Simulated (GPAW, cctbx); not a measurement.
# Reading charge transfer from structure factors

Sn4Te3Se, Pm-3m (no. 221), a = 6.3250 Å, b = 6.3250 Å, c = 6.3250 Å, α = 90.00°, β = 90.00°, γ = 90.00°.

| atom | mult. | x | y | z |
| --- | --- | --- | --- | --- |
| Te1 | 3 | 0 | 1/2 | 1/2 |
| Sn1 | 3 | 1/2 | 0 | 0 |
| Sn2 | 1 | 1/2 | 1/2 | 1/2 |
| Se1 | 1 | 0 | 0 | 0 |

The cell is our own: ordered rocksalt alloy in the eight-atom cube, 1 of 4 Te sites given to Se.

Absolute values of the static structure factors of the conventional cell from DFT (PBE, GPAW) against free spherical atoms, in electrons:

| hkl | d (Å) | free atoms | crystal |
| --- | --- | --- | --- |
| 010 | 6.325 | 17.15 | 17.11 |
| 011 | 4.473 | 16.50 | 16.42 |
| 111 | 3.652 | 9.47 | 8.98 |
| 020 | 3.163 | 333.14 | 333.36 |
| 021 | 2.829 | 15.14 | 15.10 |
| 121 | 2.582 | 14.80 | 14.75 |
| 022 | 2.236 | 302.43 | 302.14 |
| 122 | 2.108 | 13.96 | 13.93 |
| 030 | 2.108 | 13.96 | 14.03 |
| 031 | 2.000 | 13.72 | 13.79 |

**Question.** Which way does charge move, and which reflections show it best?

Project each element's phase sum on the total phase. |F| rises if density moves to atoms that scatter in phase and falls if it moves to atoms that scatter against it; the rule is for low angles, since changes of shape take over beyond. Where all elements are in phase the terms compete, and the compactness of the donor's and the acceptor's density matters too.

| hkl | Te in phase | Sn in phase | Se in phase | change (e) | (%) |
| --- | --- | --- | --- | --- | --- |
| 010 | +1.0 | 0.0 | -1.0 | -0.04 | -0.2 |
| 011 | +1.0 | 0.0 | -1.0 | -0.07 | -0.4 |
| 111 | -3.0 | +4.0 | -1.0 | -0.49 | -5.1 |
| 020 | +3.0 | +4.0 | +1.0 | +0.22 | +0.1 |
| 021 | +1.0 | 0.0 | -1.0 | -0.04 | -0.3 |
| 121 | +1.0 | 0.0 | -1.0 | -0.05 | -0.4 |
| 022 | +3.0 | +4.0 | +1.0 | -0.29 | -0.1 |
| 122 | +1.0 | 0.0 | -1.0 | -0.04 | -0.3 |

Low-angle reflections that set elements apart and change by more than 0.05 e: 011, 111 and 121 (010, 021 and 122 hardly move and tell little). The signs fit a gain of density on Te and Se and a loss on Sn. The best witness is 111, -5.1 %, where Se enters with -1.0. The real-space density agrees: Voronoi charges Te -0.16, Sn +0.19, Se -0.28 e. The shortest bond, Te–Sn, has Δρ = +0.04 e/Å³ at its midpoint.

Wall times of the underlying runs (Sn4Te3Se), on shared hosts:

| program | run | level | atoms | k-mesh | cutoff | hardware | wall time |
| --- | --- | --- | --- | --- | --- | --- | --- |
| GPAW | relaxation | PBE | 8 | 3×3×3 | 650 eV | 4 MPI ranks of Arm Neoverse N1 | 35 s |
| GPAW | SCF and density | PBE | 8 | 4×4×4 | 600 eV | 4 MPI ranks of Arm Neoverse N1 | 79 s |
| cctbx | structure factors | – | – | – | – | 1 thread of Arm Neoverse N1 | 1.1 s |

Each time is that of one step. Some steps read the files of earlier runs, which need not all be listed here.
